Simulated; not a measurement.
# Pulling apart: 1,4-phenylene with thiolate ends, between Au (111) faces with adatoms, part 2 of 5

When does the contact break, and what does it conduct before?

DFT PBE, plane waves, PAW; relaxation of a junction, electrodes held but for their tips (the session's first sound run).

So far. Step 2 (Relaxing the junction, displacement -1.2 Å): The largest force component on a free atom ends at 0.033 eV/Å, under the limit of 0.05. 

### 3. Transmission between the leads, displacement -1.2 Å

This step: DFT PBE, plane waves, PAW; transmission of a junction between electrodes.

The cell is now read as a scatterer between two semi-infinite leads, named by two sites one period apart. The scattering states in its self-consistent potential are matched to the leads' states at each energy. A mesh across the current samples the surface zone of the faces.

The input, input.yaml:

```yaml
crystal:
  lattice:
    - [8.8246926292, 0.0, 0.0]
    - [4.4123463146, 7.6424079975, 0.0]
    - [0.0, 0.0, 21.2059468315]
  atoms:
    - { symbol: Au, position: [0.833333333, 0.833333333, 0.0] }
    - { symbol: Au, position: [0.833333333, 0.166666667, 0.0] }
    - { symbol: Au, position: [0.833333333, 0.5, 0.0] }
    - { symbol: Au, position: [0.166666667, 0.833333333, 0.0] }
    - { symbol: Au, position: [0.166666667, 0.166666667, 0.0] }
    - { symbol: Au, position: [0.166666667, 0.5, 0.0] }
    - { symbol: Au, position: [0.5, 0.833333333, 0.0] }
    - { symbol: Au, position: [0.5, 0.166666667, 0.0] }
    - { symbol: Au, position: [0.5, 0.5, 0.0] }
    - { symbol: Au, position: [0.944444444, 0.944444444, 0.113259603] }
    - { symbol: Au, position: [0.944444444, 0.277777778, 0.113259603] }
    - { symbol: Au, position: [0.944444444, 0.611111111, 0.113259603] }
    - { symbol: Au, position: [0.277777778, 0.944444444, 0.113259603] }
    - { symbol: Au, position: [0.277777778, 0.277777778, 0.113259603] }
    - { symbol: Au, position: [0.277777778, 0.611111111, 0.113259603] }
    - { symbol: Au, position: [0.611111111, 0.944444444, 0.113259603] }
    - { symbol: Au, position: [0.611111111, 0.277777778, 0.113259603] }
    - { symbol: Au, position: [0.611111111, 0.611111111, 0.113259603] }
    - { symbol: Au, position: [0.055555556, 0.055555556, 0.226519206] }
    - { symbol: Au, position: [0.055555556, 0.388888889, 0.226519206] }
    - { symbol: Au, position: [0.055555556, 0.722222222, 0.226519206] }
    - { symbol: Au, position: [0.388888889, 0.055555556, 0.226519206] }
    - { symbol: Au, position: [0.388888889, 0.388888889, 0.226519206] }
    - { symbol: Au, position: [0.388888889, 0.722222222, 0.226519206] }
    - { symbol: Au, position: [0.722222222, 0.055555556, 0.226519206] }
    - { symbol: Au, position: [0.722222222, 0.388888889, 0.226519206] }
    - { symbol: Au, position: [0.722222222, 0.722222222, 0.226519206] }
    - { symbol: Au, position: [0.4982476266, 0.4892582423, 0.3263834065] }
    - { symbol: S, position: [0.544189994, 0.2484917439, 0.3876644875] }
    - { symbol: C, position: [0.5190285905, 0.3862787748, 0.4509954915] }
    - { symbol: C, position: [0.6668452616, 0.383127576, 0.4784172841] }
    - { symbol: C, position: [0.6453200552, 0.4974285602, 0.5264958417] }
    - { symbol: C, position: [0.475692441, 0.6170994895, 0.5493450978] }
    - { symbol: C, position: [0.3278809136, 0.6202475547, 0.5219300974] }
    - { symbol: C, position: [0.3493912893, 0.5059874821, 0.473829835] }
    - { symbol: S, position: [0.4509141586, 0.7541491775, 0.6128906812] }
    - { symbol: H, position: [0.7968414057, 0.2907637128, 0.4605230257] }
    - { symbol: H, position: [0.758008228, 0.4966797845, 0.5479497109] }
    - { symbol: H, position: [0.1978949987, 0.7125993353, 0.5398396699] }
    - { symbol: H, position: [0.2366612402, 0.5069301291, 0.4523149678] }
    - { symbol: Au, position: [0.5013973163, 0.5112025844, 0.6737337154] }
    - { symbol: Au, position: [0.277777778, 0.277777778, 0.773480794] }
    - { symbol: Au, position: [0.277777778, 0.611111111, 0.773480794] }
    - { symbol: Au, position: [0.277777778, 0.944444444, 0.773480794] }
    - { symbol: Au, position: [0.611111111, 0.277777778, 0.773480794] }
    - { symbol: Au, position: [0.611111111, 0.611111111, 0.773480794] }
    - { symbol: Au, position: [0.611111111, 0.944444444, 0.773480794] }
    - { symbol: Au, position: [0.944444444, 0.277777778, 0.773480794] }
    - { symbol: Au, position: [0.944444444, 0.611111111, 0.773480794] }
    - { symbol: Au, position: [0.944444444, 0.944444444, 0.773480794] }
    - { symbol: Au, position: [0.388888889, 0.388888889, 0.886740397] }
    - { symbol: Au, position: [0.388888889, 0.722222222, 0.886740397] }
    - { symbol: Au, position: [0.388888889, 0.055555556, 0.886740397] }
    - { symbol: Au, position: [0.722222222, 0.388888889, 0.886740397] }
    - { symbol: Au, position: [0.722222222, 0.722222222, 0.886740397] }
    - { symbol: Au, position: [0.722222222, 0.055555556, 0.886740397] }
    - { symbol: Au, position: [0.055555556, 0.388888889, 0.886740397] }
    - { symbol: Au, position: [0.055555556, 0.722222222, 0.886740397] }
    - { symbol: Au, position: [0.055555556, 0.055555556, 0.886740397] }
kpoints:
  mp_grid: { grid: [4, 4, 1] }
scf:
  occupations: { method: fermi_dirac, width: 0.1 }
hamiltonian:
  xc: pbe
output:
  transmission:
    leads: [[50, 8]]
    e_range: [-0.42, 0.42]
    de: 0.035
    kmesh: [4, 4]
  write_potential: true
  write_density: true
  volumetric_format: npy
```

Command:

```
$ dft run input.yaml --threads 16 --pin off --max-ram 61440MiB --backend cuda --events-out ev --progress --plain --runs-dir out --max-vram 78GiB
```

Numbers of over 12 decimals in the logs are rounded to 6 here.

The program printed:

```text
[...]
Crystal: 59 atoms, lattice volume = 1430.169 Å³
Basis set: ecut = 420 eV, 27989 PW (Γ)
Bands: 560, of which v1, the nominal top of the filled ones, is band 467 counted from 1 (466 counted from 0)
Symmetry: 1 space group operations
[...]
k-points: 10 of 16 (time reversal used)
[...]
SCF iter   1: F=—  HF=-621384.456170 eV  |F-HF|=—  |Δ(HF+E_count)|=         —  Δρ=4.22e-3  dr2=5.81e0  ethr=1.77e-3  ⟨swp⟩=6.0  Hψ=21193  notcnv=0  defer=273
[...]
SCF iter   8: F=-621384.222949 eV  HF=-621384.222949 eV  |F-HF|=3.49e-9  |Δ(HF+E_count)|=   1.26e-7  Δρ=1.67e-6  dr2=3.78e-8  ethr=1.07e-11  ⟨swp⟩=12.6  Hψ=24644  notcnv=0
SCF 1 converged in 8 iterations: F = -621384.222949 eV  dr2 = 3.78e-8
[...]
transmission: 28 of 280 steps passed
transmission: 59 of 280 steps passed
[...]
transmission: 280 of 280 steps passed
[...]
SCF converged after 8 iterations
[...]
--- Transmission ---
  basis      : 595 plane waves across, 28 finite elements along
  points     : 10, standing for a mesh of 4 x 4
  on the GPU : 10 of these points
  filling    : by the input's occupations and mesh, since the crystals that have channels conduct as metals do. If one of these is a semiconductor, that mesh has misplaced its level
  energies   : 25 from -0.420000 to 0.420000 eV about the Fermi level, 0.035000 eV apart; the leads are filled to 0.000000 eV, and channels, transmission and decay are at 0.000000 eV
  crystal 0  : Au9, at the sites [50, 8], period 2.4018 Å, over 12.01 Å; its Hamiltonian steps by up to 38.6 meV: too much for a lead, lay more layers or, if its atoms are ordered, name the step of that order
    offset         : up to 0.0000 Å between an atom of the period and one for which it stands
    filled         : 46.6 meV under the level at which it is neutral
    channels       : 7.687500e0 a spin
    conductance    : 8.7783e14 S/m² at 300 K; may be off by some 0.0 % by where its bands' edges are placed, 11.8 % from the k-mesh, 0.0 % from the distance to neutral
  junction   : crystal 0 to crystal 0, 0.50 to 19.31 Å
    transmission   : 6.565463e-1 a spin
    conductance    : 7.5662e13 S/m² at 300 K (7.9324e13 on every other point, 7.5287e13 on every other energy)
    error estimate : 0.5 % from the energy spacing and 0.8 % from band edges of the leads and from resonances (wavevectors taken as independent; lower de), 12.7 % from the k-mesh, 15.2 % from the steps of its leads' Hamiltonians or their offsets (lay more layers), 8.3 % from the distance to neutral
    resistance     : 1.2078e-2 Ω µm² beyond half of each lead's own
```

The job ended after 2.4 min (1 × NVIDIA GB200 with 16 threads of Arm Neoverse V2, shared host; peak memory 9.4 GiB).

The column dr2 measures how far the density is from self-consistency, as an energy; F and HF (Harris–Foulkes) agree once it is small.

Numbers from this step:

| Quantity | Value |
| --- | --- |
| energy at zero smearing | -621383.9473 eV |
| transmission at the energy nearest the Fermi level, one spin | 0.6565 |
| step of the lead's Hamiltonian | 38.6 meV |
| conductance of the junction | 0.6586 G₀ |
| conductance of the bulk lead, a 3×3 cell, mean over the mesh | 7.641 G₀ |
| channels of the bulk lead, one spin, mean over the mesh | 7.688 |

The transmission, one spin by energy, zero at the Fermi level:

| energy (eV) | transmission, one spin |
| --- | --- |
| -0.420 | 0.968 |
| -0.385 | 0.964 |
| -0.350 | 0.958 |
| -0.315 | 0.946 |
| -0.280 | 0.916 |
| -0.245 | 0.913 |
| -0.210 | 0.892 |
| -0.175 | 0.850 |
| -0.140 | 0.815 |
| -0.105 | 0.784 |
| -0.070 | 0.743 |
| -0.035 | 0.701 |
| 0.000 | 0.656 |
| 0.035 | 0.617 |
| 0.070 | 0.577 |
| 0.105 | 0.548 |
| 0.140 | 0.491 |
| 0.175 | 0.452 |
| 0.210 | 0.414 |
| 0.245 | 0.366 |
| 0.280 | 0.359 |
| 0.315 | 0.398 |
| 0.350 | 0.442 |
| 0.385 | 0.451 |
| 0.420 | 0.412 |

Table of open channels of the lead, one spin by energy, zero at the Fermi level:

| energy (eV) | open channels of the lead, one spin |
| --- | --- |
| -0.420 | 5.81 |
| -0.385 | 6.56 |
| -0.350 | 6.56 |
| -0.315 | 6.44 |
| -0.280 | 6.44 |
| -0.245 | 7.69 |
| -0.210 | 7.69 |
| -0.175 | 7.44 |
| -0.140 | 7.69 |
| -0.105 | 7.69 |
| -0.070 | 7.56 |
| -0.035 | 7.69 |
| 0.000 | 7.69 |
| 0.035 | 7.69 |
| 0.070 | 7.69 |
| 0.105 | 7.44 |
| 0.140 | 7.69 |
| 0.175 | 7.69 |
| 0.210 | 7.69 |
| 0.245 | 7.69 |
| 0.280 | 7.31 |
| 0.315 | 7.31 |
| 0.350 | 7.31 |
| 0.385 | 7.31 |
| 0.420 | 7.31 |

Table of planar mean of the electrostatic potential energy, less the Fermi level by z:

| z (Å) | planar mean of the electrostatic potential energy, less the Fermi level (eV) |
| --- | --- |
| 0.0 | -16.2 |
| 0.5 | -10.5 |
| 1.0 | -0.0542 |
| 1.5 | -1.33 |
| 2.0 | -12.5 |
| 2.5 | -16.0 |
| 3.0 | -8.25 |
| 3.5 | 0.648 |
| 4.0 | -3.03 |
| 4.5 | -13.8 |
| 5.0 | -15.1 |
| 5.5 | -5.33 |
| 6.0 | 2.37 |
| 6.5 | 2.77 |
| 7.0 | 2.61 |
| 7.5 | 2.95 |
| 8.0 | 3.20 |
| 8.5 | 3.36 |
| 9.0 | 3.67 |
| 9.5 | 2.09 |
| 10.0 | 1.20 |
| 10.5 | 2.38 |
| 11.0 | 1.67 |
| 11.5 | 1.30 |
| 12.0 | 3.24 |
| 12.5 | 3.54 |
| 13.0 | 3.25 |
| 13.5 | 3.06 |
| 14.0 | 2.70 |
| 14.5 | 2.63 |
| 15.0 | 2.88 |
| 15.5 | -0.676 |
| 16.0 | -12.2 |
| 16.5 | -15.8 |
| 17.0 | -8.01 |
| 17.5 | 0.732 |
| 18.0 | -3.25 |
| 18.5 | -14.1 |
| 19.0 | -15.4 |
| 19.5 | -5.79 |
| 20.0 | 0.882 |
| 20.5 | -5.48 |
| 21.0 | -15.1 |

By hand: the program gives 7.5662 × 10^13 S/m² over the cell's cross-section of 67.44 Å² = 6.744 × 10^-19 m², so one cell conducts 5.103 × 10^-5 S. Divided by G0 = 2e²/h = 7.748 × 10^-5 S this is 0.659 G0, a resistance of 19.6 kΩ.

The conductance is 0.659 G₀. The lead's Hamiltonian steps by 38.6 meV, which the program calls too much for a lead. The largest term of the program's error estimate is 15 %, from the steps of its leads' Hamiltonians or their offsets.

### 4. Relaxing the junction, displacement -0.6 Å

This step: DFT PBE, plane waves, PAW; relaxation of a junction, electrodes held but for their tips.

The electrodes are moved to a displacement of -0.6 Å, starting from the last relaxed geometry, with the added length put in thirds behind each tip atom and into one gap between the tips; the free atoms then relax.

The cell differs from the one that the last finished run ended in (c 21.206 → 21.806 Å).

The input, input.yaml:

```yaml
crystal:
  lattice:
    - [8.8246926292, 0.0, 0.0]
    - [4.4123463146, 7.6424079975, 0.0]
    - [0.0, 0.0, 21.8059468315]
  atoms:
    - { symbol: Au, position: [0.833333333, 0.833333333, 0.0] }
    - { symbol: Au, position: [0.833333333, 0.166666667, 0.0] }
    - { symbol: Au, position: [0.833333333, 0.5, 0.0] }
    - { symbol: Au, position: [0.166666667, 0.833333333, 0.0] }
    - { symbol: Au, position: [0.166666667, 0.166666667, 0.0] }
    - { symbol: Au, position: [0.166666667, 0.5, 0.0] }
    - { symbol: Au, position: [0.5, 0.833333333, 0.0] }
    - { symbol: Au, position: [0.5, 0.166666667, 0.0] }
    - { symbol: Au, position: [0.5, 0.5, 0.0] }
    - { symbol: Au, position: [0.944444444, 0.944444444, 0.110143216] }
    - { symbol: Au, position: [0.944444444, 0.277777778, 0.110143216] }
    - { symbol: Au, position: [0.944444444, 0.611111111, 0.110143216] }
    - { symbol: Au, position: [0.277777778, 0.944444444, 0.110143216] }
    - { symbol: Au, position: [0.277777778, 0.277777778, 0.110143216] }
    - { symbol: Au, position: [0.277777778, 0.611111111, 0.110143216] }
    - { symbol: Au, position: [0.611111111, 0.944444444, 0.110143216] }
    - { symbol: Au, position: [0.611111111, 0.277777778, 0.110143216] }
    - { symbol: Au, position: [0.611111111, 0.611111111, 0.110143216] }
    - { symbol: Au, position: [0.055555556, 0.055555556, 0.220286433] }
    - { symbol: Au, position: [0.055555556, 0.388888889, 0.220286433] }
    - { symbol: Au, position: [0.055555556, 0.722222222, 0.220286433] }
    - { symbol: Au, position: [0.388888889, 0.055555556, 0.220286433] }
    - { symbol: Au, position: [0.388888889, 0.388888889, 0.220286433] }
    - { symbol: Au, position: [0.388888889, 0.722222222, 0.220286433] }
    - { symbol: Au, position: [0.722222222, 0.055555556, 0.220286433] }
    - { symbol: Au, position: [0.722222222, 0.388888889, 0.220286433] }
    - { symbol: Au, position: [0.722222222, 0.722222222, 0.220286433] }
    - { symbol: Au, position: [0.498247627, 0.489258242, 0.326574637] }
    - { symbol: S, position: [0.544189994, 0.248491744, 0.386169542] }
    - { symbol: C, position: [0.519028591, 0.386278775, 0.447757967] }
    - { symbol: C, position: [0.666845262, 0.383127576, 0.474425237] }
    - { symbol: C, position: [0.645320055, 0.49742856, 0.530352702] }
    - { symbol: C, position: [0.475692441, 0.617099489, 0.552573251] }
    - { symbol: C, position: [0.327880914, 0.620247555, 0.516740776] }
    - { symbol: C, position: [0.349391289, 0.505987482, 0.469964013] }
    - { symbol: S, position: [0.450914159, 0.754149178, 0.614370351] }
    - { symbol: H, position: [0.796841406, 0.290763713, 0.457023347] }
    - { symbol: H, position: [0.758008228, 0.496679785, 0.551216259] }
    - { symbol: H, position: [0.197894999, 0.712599335, 0.543329369] }
    - { symbol: H, position: [0.23666124, 0.506930129, 0.449041137] }
    - { symbol: Au, position: [0.501397316, 0.511202584, 0.673539262] }
    - { symbol: Au, position: [0.277777778, 0.277777778, 0.779713567] }
    - { symbol: Au, position: [0.277777778, 0.611111111, 0.779713567] }
    - { symbol: Au, position: [0.277777778, 0.944444444, 0.779713567] }
    - { symbol: Au, position: [0.611111111, 0.277777778, 0.779713567] }
    - { symbol: Au, position: [0.611111111, 0.611111111, 0.779713567] }
    - { symbol: Au, position: [0.611111111, 0.944444444, 0.779713567] }
    - { symbol: Au, position: [0.944444444, 0.277777778, 0.779713567] }
    - { symbol: Au, position: [0.944444444, 0.611111111, 0.779713567] }
    - { symbol: Au, position: [0.944444444, 0.944444444, 0.779713567] }
    - { symbol: Au, position: [0.388888889, 0.388888889, 0.889856784] }
    - { symbol: Au, position: [0.388888889, 0.722222222, 0.889856784] }
    - { symbol: Au, position: [0.388888889, 0.055555556, 0.889856784] }
    - { symbol: Au, position: [0.722222222, 0.388888889, 0.889856784] }
    - { symbol: Au, position: [0.722222222, 0.722222222, 0.889856784] }
    - { symbol: Au, position: [0.722222222, 0.055555556, 0.889856784] }
    - { symbol: Au, position: [0.055555556, 0.388888889, 0.889856784] }
    - { symbol: Au, position: [0.055555556, 0.722222222, 0.889856784] }
    - { symbol: Au, position: [0.055555556, 0.055555556, 0.889856784] }
kpoints:
  mp_grid: { grid: [2, 2, 1] }
scf:
  occupations: { method: fermi_dirac, width: 0.1 }
hamiltonian:
  xc: pbe
relax:
  constraints:
    - { sites: [0, 1, 2, 3, 4, 5, 6, 7, 8, 9, 10, 11, 12, 13, 14, 15, 16, 17, 18, 19, 20, 21, 22, 23, 24, 25, 26, 41, 42, 43, 44, 45, 46, 47, 48, 49, 50, 51, 52, 53, 54, 55, 56, 57, 58] }
  f_tol: 0.05
  max_steps: 45
```

The program printed:

```text
[...]
Crystal: 59 atoms, lattice volume = 1470.635 Å³
Basis set: ecut = 420 eV, 28795 PW (Γ), exchange–correlation on 120×120×300 points (8 copies of the dense FFT grid, shifted against one another)
Bands: 560, of which v1, the nominal top of the filled ones, is band 467 counted from 1 (466 counted from 0)
Symmetry: 1 space group operations
[...]
k-points: 4
[...]
- { symbol: S, position: [0.457690, 0.732454, 0.615662] }
    - { symbol: H, position: [0.795326, 0.298164, 0.457812] }
    - { symbol: H, position: [0.762246, 0.483742, 0.548782] }
    - { symbol: H, position: [0.202304, 0.703608, 0.542214] }
    - { symbol: H, position: [0.235352, 0.517759, 0.451342] }
[...]
- { symbol: Au, position: [0.722222, 0.055556, 0.889856784] }
    - { symbol: Au, position: [0.055556, 0.388889, 0.889856784] }
    - { symbol: Au, position: [0.055556, 0.722222222, 0.889856784] }
    - { symbol: Au, position: [0.055556, 0.055556, 0.889856784] }
[key lines of the parts left out:]
SCF converged after 6 iterations
```

Elapsed: 6.1 s, on 1 × NVIDIA GB200 with 16 threads; peak memory 1.6 GiB; 18 s of CPU time.

Step by step:

| step | energy less that of the first step (eV) | largest force component (eV/Å) |
| --- | --- | --- |
| 1 | 0.0000 | 3.3313 |
| 2 | -0.9006 | 1.4660 |
| 3 | -1.0627 | 0.5700 |
| 4 | -1.0910 | 0.1172 |
| 5 | -1.0923 | 0.0256 |

The atoms that moved most (Å):

| atom | dx | dy | dz | length |
| --- | --- | --- | --- | --- |
| Au28 | 0.010 | 0.015 | -0.191 | 0.191 |
| Au41 | -0.009 | -0.019 | 0.188 | 0.189 |
| S36 | -0.036 | -0.166 | 0.028 | 0.172 |
| S29 | 0.051 | 0.154 | -0.037 | 0.166 |
| C34 | 0.004 | -0.043 | 0.142 | 0.149 |
| H38 | -0.020 | -0.099 | -0.053 | 0.114 |
| H40 | 0.036 | 0.083 | 0.050 | 0.103 |
| C33 | -0.014 | -0.093 | -0.031 | 0.099 |

By hand: the energy changes by -0.2821 eV over 0.60 Å, a mean force of -0.470 eV/Å × 1.602 = -0.75 nN, on the relaxations' thin mesh.

The largest force component on a free atom ends at 0.026 eV/Å, under the limit of 0.05. 

[end of part 2 of 5]

[Logs are printed without paths, hosts, clocks, repeated set-up lines and the standing remarks that a program may print on its own settings, such as how far it seeks lower states.]

[Hosts, paths, dates, database ids (printed as entryN), source tags and the programs' standing remarks are cut or masked in the printed files.]
